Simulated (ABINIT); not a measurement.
# LiBH4 (F-43m): a self-consistent loop beyond G0W0, cycle by cycle

How far does self-consistency move the gap of LiBH4 (F-43m)?

Program: ABINIT 10.8.3. Level of theory: PBEsol and many-body steps on it, plane waves. Results are calculated unless marked as measured.

This is a report of a sequence of runs, with most program output left out.

**1. The structure**

The structure is cubic, space group F-43m (No. 216). The conventional cell has a = 5.711 Å, b = 5.711 Å, c = 5.711 Å, α = 90.00°, β = 90.00°, γ = 90.00°. Nearest to Li lie 12 H at 2.37 Å. Nearest to B lie 4 H at 1.22 Å. Nearest to H lie 1 B at 1.22 Å. Farther neighbours are not listed.

Coordinates:

```cif
data_structure
_symmetry_space_group_name_H-M 'P 1'
_symmetry_Int_Tables_number 1
_cell_length_a 4.0380
_cell_length_b 4.0380
_cell_length_c 4.0380
_cell_angle_alpha 60.000
_cell_angle_beta 60.000
_cell_angle_gamma 60.000
_cell_volume 46.56
loop_
_atom_site_label
_atom_site_type_symbol
_atom_site_fract_x
_atom_site_fract_y
_atom_site_fract_z
_atom_site_occupancy
Li1 Li 0.00000 0.00000 0.00000 1
B2 B 0.50000 0.50000 0.50000 1
H3 H 0.37679 0.37679 0.37679 1
H4 H 0.86964 0.37679 0.37679 1
H5 H 0.37679 0.37679 0.86964 1
H6 H 0.37679 0.86964 0.37679 1
```

The cell and positions are those that the Materials Project relaxed with its own functionals (PBE, PBE+U or r2SCAN), kept fixed.

**2. Empty states on the mesh, 4×4×4 mesh, 67 bands**

This step: ABINIT 10.8.3; DFT, PBEsol, plane waves, norm-conserving pseudopotentials.

The sums over transitions need many empty states on a uniform mesh; this step solves for them.

run.abi reads:

```
acell 3*1.0 Angstrom
rprim 
  0.000000000000 2.855319000000 2.855319000000
  2.855319000000 0.000000000000 2.855319000000
  2.855319000000 2.855319000000 -0.000000000000
ntypat 3
znucl 3 5 1
natom 6
typat 1 2 3 3 3 3
xred 
  0.000000000000 0.000000000000 0.000000000000
  0.500000000000 0.500000000000 0.500000000000
  0.376786667500 0.376786667500 0.376786667500
  0.869639997500 0.376786667500 0.376786667500
  0.376786667500 0.376786667500 0.869639997500
  0.376786667500 0.869639997500 0.376786667500
pp_dirpath "pseudos"
pseudos "Li.upf, B.upf, H.upf"
ecut 34
ngkpt 4 4 4
nshiftk 1
shiftk 0 0 0
kptopt 1
chksymbreak 0
iscf -2
irdden 1
istwfk *1
nband 67
nbdbuf 6
tolwfr 1e-09
nstep 60
prtvol 0
indata_prefix "in"
outdata_prefix "out"
tmpdata_prefix "tmp"
```

On the command line:

```console
$ OMP_NUM_THREADS=1 mpirun -n 4 abinit run.abi > log
```

Run time: 20 s. Hardware: 4 MPI ranks of Arm Neoverse N1, shared host; peak memory 0.28 GiB; 81 s of CPU time.

Numbers from this step:

```yaml
gap: 5.992 eV
k_of_the_valence_top: 0, 0, 0
k_of_the_conduction_bottom: 0.5, 0, 0
least_direct_gap: 6.297 eV
k_points_computed: 8
lowest_point_of_the_top_converged_band_above_the_valence_top: 59.1513 eV
```

On this mesh the gap is 5.992 eV.

The density comes from a self-consistent run that is not shown.

**3. Screening, 4×4×4 mesh, 61 bands, screening to 130.6 eV**

The RPA dielectric matrix is built and inverted for each q.

This step: RPA screening on PBEsol, plane waves, norm-conserving pseudopotentials.

Edit run.abi of step 2 so:

```diff
@@ -24,10 +24,11 @@
 chksymbreak 0
-iscf -2
-irdden 1
 istwfk *1
-nband 67
-nbdbuf 6
-tolwfr 1e-09
-nstep 60
-prtvol 0
+occopt 1
+irdwfk 1
+optdriver 3
+nband 61
+ecuteps 4.8
+inclvkb 2
+awtr 1
+symchi 1
 indata_prefix "in"
```

Run time: 14 s. Hardware: 4 MPI ranks; peak memory 0.53 GiB.

This step gave:

- ε∞ with local fields, on this mesh, along the program's q direction: 2.896
- the same without local fields: 3.268
- plasma frequency: 17.21 eV
- plane waves in the screening matrix: 169

Local fields lower ε∞ by 11 %. On a Γ-centred mesh this coarse the value itself is usually too large, while a short band sum pulls it down.

**4. G0W0**

The self-energy is evaluated for the states that the input lists, and the levels follow from it, in one-shot runs by the linearised quasiparticle equation.

This step: G0W0 on PBEsol, plane waves, norm-conserving pseudopotentials.

Edit run.abi of step 3 so:

```diff
@@ -27,8 +27,17 @@
 irdwfk 1
-optdriver 3
+optdriver 4
 nband 61
+gwcalctyp 0
+ecutsigx 34
+symsigma 1
+nkptgw 2
+kptgw 
+  0.0000000000 0.0000000000 0.0000000000
+  0.5000000000 0.0000000000 0.0000000000
+bdgw 
+  3 9
+  4 8
 ecuteps 4.8
-inclvkb 2
-awtr 1
-symchi 1
+irdscr 1
+ppmodel 1
 indata_prefix "in"
```

Elapsed: 9.4 s, on 4 MPI ranks; peak memory 0.6 GiB; 37 s of CPU time.

This step gave:

```
G0W0 gap on the points computed              : 8.454 eV
starting gap on the mesh                     : 5.992 eV
k of the valence top                         : 0, 0, 0
k of the conduction bottom                   : 0.5, 0, 0
Z at the valence top                         : 0.797
Z at the conduction bottom                   : 0.838
least direct G0W0 gap on the computed points : 8.789 eV
```

The gap on the mesh goes from 5.99 eV to 8.45 eV, a correction of +2.46 eV.

**5. evGW0, cycle 1**

This step: evGW0 on PBEsol, plane waves, norm-conserving pseudopotentials.

Edit run.abi of step 4 so:

```diff
@@ -29,12 +29,24 @@
 nband 61
-gwcalctyp 0
+gwcalctyp 10
 ecutsigx 34
 symsigma 1
-nkptgw 2
+nkptgw 8
 kptgw 
   0.0000000000 0.0000000000 0.0000000000
+  0.2500000000 0.0000000000 0.0000000000
   0.5000000000 0.0000000000 0.0000000000
+  0.2500000000 0.2500000000 0.0000000000
+  0.5000000000 0.2500000000 0.0000000000
+  -0.2500000000 0.2500000000 0.0000000000
+  0.5000000000 0.5000000000 0.0000000000
+  -0.2500000000 0.5000000000 0.2500000000
 bdgw 
-  3 9
-  4 8
+  1 13
+  1 13
+  1 13
+  1 13
+  1 13
+  1 13
+  1 13
+  1 13
 ecuteps 4.8
```

The job ended after 95 s (4 MPI ranks; peak memory 1.1 GiB).

Numbers from this step:

```yaml
quasiparticle_gap_on_the_mesh: 8.978 eV
gap_of_the_density_functional_on_the_mesh: 5.992 eV
k_of_the_valence_top: 0, 0, 0
k_of_the_conduction_bottom: 0.5, 0.5, 0
z_at_the_valence_top: 0.797
z_at_the_conduction_bottom: 0.845
least_direct_quasiparticle_gap_on_the_computed_points: 9.362 eV
```

Against G0W0 in ABINIT (4×4×4 mesh, 61 bands, screening to 130.6 eV, Godby-Needs plasmon pole), the gap moves by +0.524 eV. This first cycle still uses the starting levels; it takes the full correction, at all points of the mesh, and its linearised value is 8.439 eV.

**6. evGW0, cycle 2**

The corrected levels of the last cycle go back in.

Edit run.abi of step 5 so:

```diff
@@ -54,2 +54,3 @@
 ppmodel 1
+irdqps 1
 indata_prefix "in"
```

Wall time 94 s (4 MPI ranks); peak memory 1.1 GiB; 6.3 min of CPU time.

This step gave:

| Item | Value |
| --- | --- |
| quasiparticle gap on the mesh | 8.828 eV |
| gap of the density functional on the mesh | 5.992 eV |
| k of the valence top | 0, 0, 0 |
| k of the conduction bottom | 0.5, 0.5, 0 |
| least direct quasiparticle gap on the computed points | 9.190 eV |

Against the cycle before, the gap moves by −0.150 eV.

**7. evGW0, cycle 3**

run.abi is that of step 6.

It took 94 s on 4 MPI ranks; peak memory 1.1 GiB; 6.2 min of CPU time.

Numbers from this step:

```
quasiparticle gap on the mesh                         : 8.833 eV
gap of the density functional on the mesh             : 5.992 eV
k of the valence top                                  : 0, 0, 0
k of the conduction bottom                            : 0.5, 0.5, 0
least direct quasiparticle gap on the computed points : 9.197 eV
```

Against the cycle before, the gap moves by +0.005 eV.

**8. Screening, 4×4×4 mesh, 61 bands, screening to 130.6 eV**

This step: RPA screening on PBEsol, plane waves, norm-conserving pseudopotentials.

run.abi reads:

```
acell 3*1.0 Angstrom
rprim 
  0.000000000000 2.855319000000 2.855319000000
  2.855319000000 0.000000000000 2.855319000000
  2.855319000000 2.855319000000 -0.000000000000
ntypat 3
znucl 3 5 1
natom 6
typat 1 2 3 3 3 3
xred 
  0.000000000000 0.000000000000 0.000000000000
  0.500000000000 0.500000000000 0.500000000000
  0.376786667500 0.376786667500 0.376786667500
  0.869639997500 0.376786667500 0.376786667500
  0.376786667500 0.376786667500 0.869639997500
  0.376786667500 0.869639997500 0.376786667500
pp_dirpath "pseudos"
pseudos "Li.upf, B.upf, H.upf"
ecut 34
ngkpt 4 4 4
nshiftk 1
shiftk 0 0 0
kptopt 1
chksymbreak 0
istwfk *1
occopt 1
irdwfk 1
optdriver 3
nband 61
ecuteps 4.8
inclvkb 2
awtr 1
symchi 1
gwcalctyp 10
mbpt_sciss 2.923 eV
nqptdm 1
qptdm 
  0 0 0
indata_prefix "in"
outdata_prefix "out"
tmpdata_prefix "tmp"
```

Wall time 4.7 s (4 MPI ranks); peak memory 0.36 GiB.

Numbers from this step:

```
ε∞ with local fields, on this mesh, along the program's q direction : 2.460
the same without local fields                                       : 2.703
plasma frequency                                                    : 17.21 eV
plane waves in the screening matrix                                 : 169
```

This screening uses the functional's bands under a rigid shift, the mean opening of the cycle before.

**9. Screening, 4×4×4 mesh, 61 bands, screening to 130.6 eV**

This step: RPA screening on PBEsol from quasiparticle energies, plane waves, norm-conserving pseudopotentials.

Edit run.abi of step 8 so:

```diff
@@ -33,7 +33,13 @@
 symchi 1
+irdqps 1
 gwcalctyp 10
-mbpt_sciss 2.923 eV
-nqptdm 1
+nqptdm 7
 qptdm 
-  0 0 0
+  0.2500000000 0.0000000000 0.0000000000
+  0.5000000000 0.0000000000 0.0000000000
+  0.2500000000 0.2500000000 0.0000000000
+  0.5000000000 0.2500000000 0.0000000000
+  -0.2500000000 0.2500000000 0.0000000000
+  0.5000000000 0.5000000000 0.0000000000
+  -0.2500000000 0.5000000000 0.2500000000
 indata_prefix "in"
```

mrgscr.stdin reads:

```
2
merged
q0_SCR
out_SCR
1
```

On the command line:

```console
$ OMP_NUM_THREADS=1 mpirun -n 4 abinit run.abi > log; mrgscr < mrgscr.stdin
```

Run time: 13 s. Hardware: 4 MPI ranks; peak memory 0.49 GiB.

This step gave:

```yaml
plasma_frequency: 17.21 eV
plane_waves_in_the_screening_matrix: 169
```

This screening reads the quasiparticle levels of the cycle before.

**10. evGW, cycle 1**

This step: evGW on PBEsol, plane waves, norm-conserving pseudopotentials.

Edit run.abi of step 9 so:

```diff
@@ -27,12 +27,10 @@
 irdwfk 1
-optdriver 3
+optdriver 4
 nband 61
-ecuteps 4.8
-inclvkb 2
-awtr 1
-symchi 1
-irdqps 1
 gwcalctyp 10
-nqptdm 7
-qptdm 
+ecutsigx 34
+symsigma 1
+nkptgw 8
+kptgw 
+  0.0000000000 0.0000000000 0.0000000000
   0.2500000000 0.0000000000 0.0000000000
@@ -44,2 +42,15 @@
   -0.2500000000 0.5000000000 0.2500000000
+bdgw 
+  1 13
+  1 13
+  1 13
+  1 13
+  1 13
+  1 13
+  1 13
+  1 13
+ecuteps 4.8
+irdscr 1
+ppmodel 1
+irdqps 1
 indata_prefix "in"
```

On the command line:

```console
$ OMP_NUM_THREADS=1 mpirun -n 4 abinit run.abi > log
```

Run time: 94 s. Hardware: 4 MPI ranks; peak memory 1.1 GiB.

This step gave:

```
quasiparticle gap on the mesh                         : 9.409 eV
gap of the density functional on the mesh             : 5.992 eV
k of the valence top                                  : 0, 0, 0
k of the conduction bottom                            : 0.5, 0.5, 0
least direct quasiparticle gap on the computed points : 9.793 eV
```

Against G0W0 in ABINIT (4×4×4 mesh, 61 bands, screening to 130.6 eV, Godby-Needs plasmon pole), the gap moves by +0.955 eV.

**11. Screening, 4×4×4 mesh, 61 bands, screening to 130.6 eV**

This step: RPA screening on PBEsol, plane waves, norm-conserving pseudopotentials.

run.abi reads:

```
acell 3*1.0 Angstrom
rprim 
  0.000000000000 2.855319000000 2.855319000000
  2.855319000000 0.000000000000 2.855319000000
  2.855319000000 2.855319000000 -0.000000000000
ntypat 3
znucl 3 5 1
natom 6
typat 1 2 3 3 3 3
xred 
  0.000000000000 0.000000000000 0.000000000000
  0.500000000000 0.500000000000 0.500000000000
  0.376786667500 0.376786667500 0.376786667500
  0.869639997500 0.376786667500 0.376786667500
  0.376786667500 0.376786667500 0.869639997500
  0.376786667500 0.869639997500 0.376786667500
pp_dirpath "pseudos"
pseudos "Li.upf, B.upf, H.upf"
ecut 34
ngkpt 4 4 4
nshiftk 1
shiftk 0 0 0
kptopt 1
chksymbreak 0
istwfk *1
occopt 1
irdwfk 1
optdriver 3
nband 61
ecuteps 4.8
inclvkb 2
awtr 1
symchi 1
gwcalctyp 10
mbpt_sciss 3.533 eV
nqptdm 1
qptdm 
  0 0 0
indata_prefix "in"
outdata_prefix "out"
tmpdata_prefix "tmp"
```

The job ended after 4.6 s (4 MPI ranks; peak memory 0.36 GiB; 18 s of CPU time).

Numbers from this step:

```yaml
eps_infinity_with_local_fields_on_this_mesh_along_the_program_s_q_direction: 2.395
the_same_without_local_fields: 2.620
plasma_frequency: 17.21 eV
plane_waves_in_the_screening_matrix: 169
```

This screening uses the functional's bands under a rigid shift, the mean opening of the cycle before.

**12. Screening, 4×4×4 mesh, 61 bands, screening to 130.6 eV**

This step: RPA screening on PBEsol from quasiparticle energies, plane waves, norm-conserving pseudopotentials.

Edit run.abi of step 11 so:

```diff
@@ -33,7 +33,13 @@
 symchi 1
+irdqps 1
 gwcalctyp 10
-mbpt_sciss 3.533 eV
-nqptdm 1
+nqptdm 7
 qptdm 
-  0 0 0
+  0.2500000000 0.0000000000 0.0000000000
+  0.5000000000 0.0000000000 0.0000000000
+  0.2500000000 0.2500000000 0.0000000000
+  0.5000000000 0.2500000000 0.0000000000
+  -0.2500000000 0.2500000000 0.0000000000
+  0.5000000000 0.5000000000 0.0000000000
+  -0.2500000000 0.5000000000 0.2500000000
 indata_prefix "in"
```

mrgscr.stdin is that of step 9.

On the command line:

```console
$ OMP_NUM_THREADS=1 mpirun -n 4 abinit run.abi > log; mrgscr < mrgscr.stdin
```

It took 13 s on 4 MPI ranks; peak memory 0.49 GiB; 51 s of CPU time.

This step gave:

* plasma frequency: 17.21 eV
* plane waves in the screening matrix: 169

This screening reads the quasiparticle levels of the cycle before.

**13. evGW, cycle 2**

This step: evGW on PBEsol, plane waves, norm-conserving pseudopotentials.

Edit run.abi of step 12 so:

```diff
@@ -27,12 +27,10 @@
 irdwfk 1
-optdriver 3
+optdriver 4
 nband 61
-ecuteps 4.8
-inclvkb 2
-awtr 1
-symchi 1
-irdqps 1
 gwcalctyp 10
-nqptdm 7
-qptdm 
+ecutsigx 34
+symsigma 1
+nkptgw 8
+kptgw 
+  0.0000000000 0.0000000000 0.0000000000
   0.2500000000 0.0000000000 0.0000000000
@@ -44,2 +42,15 @@
   -0.2500000000 0.5000000000 0.2500000000
+bdgw 
+  1 13
+  1 13
+  1 13
+  1 13
+  1 13
+  1 13
+  1 13
+  1 13
+ecuteps 4.8
+irdscr 1
+ppmodel 1
+irdqps 1
 indata_prefix "in"
```

On the command line:

```console
$ OMP_NUM_THREADS=1 mpirun -n 4 abinit run.abi > log
```

Elapsed: 94 s, on 4 MPI ranks; peak memory 1.1 GiB; 6.3 min of CPU time.

This step gave:

```yaml
quasiparticle_gap_on_the_mesh: 9.496 eV
gap_of_the_density_functional_on_the_mesh: 5.992 eV
k_of_the_valence_top: 0, 0, 0
k_of_the_conduction_bottom: 0.5, 0.5, 0
least_direct_quasiparticle_gap_on_the_computed_points: 9.88 eV
```

Against the cycle before, the gap moves by +0.087 eV.

**14. Screening, 4×4×4 mesh, 61 bands, screening to 130.6 eV**

This step: RPA screening on PBEsol, plane waves, norm-conserving pseudopotentials.

run.abi reads:

```
acell 3*1.0 Angstrom
rprim 
  0.000000000000 2.855319000000 2.855319000000
  2.855319000000 0.000000000000 2.855319000000
  2.855319000000 2.855319000000 -0.000000000000
ntypat 3
znucl 3 5 1
natom 6
typat 1 2 3 3 3 3
xred 
  0.000000000000 0.000000000000 0.000000000000
  0.500000000000 0.500000000000 0.500000000000
  0.376786667500 0.376786667500 0.376786667500
  0.869639997500 0.376786667500 0.376786667500
  0.376786667500 0.376786667500 0.869639997500
  0.376786667500 0.869639997500 0.376786667500
pp_dirpath "pseudos"
pseudos "Li.upf, B.upf, H.upf"
ecut 34
ngkpt 4 4 4
nshiftk 1
shiftk 0 0 0
kptopt 1
chksymbreak 0
istwfk *1
occopt 1
irdwfk 1
optdriver 3
nband 61
ecuteps 4.8
inclvkb 2
awtr 1
symchi 1
gwcalctyp 10
mbpt_sciss 3.622 eV
nqptdm 1
qptdm 
  0 0 0
indata_prefix "in"
outdata_prefix "out"
tmpdata_prefix "tmp"
```

Wall time 4.7 s (4 MPI ranks); peak memory 0.36 GiB; 18 s of CPU time.

Numbers from this step:

```yaml
eps_infinity_with_local_fields_on_this_mesh_along_the_program_s_q_direction: 2.386
the_same_without_local_fields: 2.608
plasma_frequency: 17.21 eV
plane_waves_in_the_screening_matrix: 169
```

This screening uses the functional's bands under a rigid shift, the mean opening of the cycle before.

**15. Screening, 4×4×4 mesh, 61 bands, screening to 130.6 eV**

This step: RPA screening on PBEsol from quasiparticle energies, plane waves, norm-conserving pseudopotentials.

Edit run.abi of step 14 so:

```diff
@@ -33,7 +33,13 @@
 symchi 1
+irdqps 1
 gwcalctyp 10
-mbpt_sciss 3.622 eV
-nqptdm 1
+nqptdm 7
 qptdm 
-  0 0 0
+  0.2500000000 0.0000000000 0.0000000000
+  0.5000000000 0.0000000000 0.0000000000
+  0.2500000000 0.2500000000 0.0000000000
+  0.5000000000 0.2500000000 0.0000000000
+  -0.2500000000 0.2500000000 0.0000000000
+  0.5000000000 0.5000000000 0.0000000000
+  -0.2500000000 0.5000000000 0.2500000000
 indata_prefix "in"
```

mrgscr.stdin is that of step 12.

On the command line:

```console
$ OMP_NUM_THREADS=1 mpirun -n 4 abinit run.abi > log; mrgscr < mrgscr.stdin
```

Elapsed: 13 s, on 4 MPI ranks; peak memory 0.49 GiB; 52 s of CPU time.

Numbers from this step:

```yaml
plasma_frequency: 17.21 eV
plane_waves_in_the_screening_matrix: 169
```

This screening reads the quasiparticle levels of the cycle before.

(Part 1 of 2 ends here.)

[Paths, hosts, dates, memory and timing lines, banners, echoed tables and standing remarks are left out of the program output.]

[Logs are printed without paths, hosts, clocks, repeated set-up lines and the standing remarks that a program may print on its own settings, such as how far it seeks lower states.]

[Runs of the session that timed out or met a known fault of the program may be left out.]

[Hosts, paths, dates, database ids (printed as entryN), source tags and the programs' standing remarks are cut or masked in the printed files.]

[G0W0 gaps are taken among the corrected bands and points alone; a level outside them can change the order at an edge.]

[Where the unnamed code stands beside ABINIT at settings called matched, ABINIT's density can come from a denser mesh and the files from another edition; pairs whose starting gaps differed by over 0.03 eV were left out, so agreement reads better than it is.]
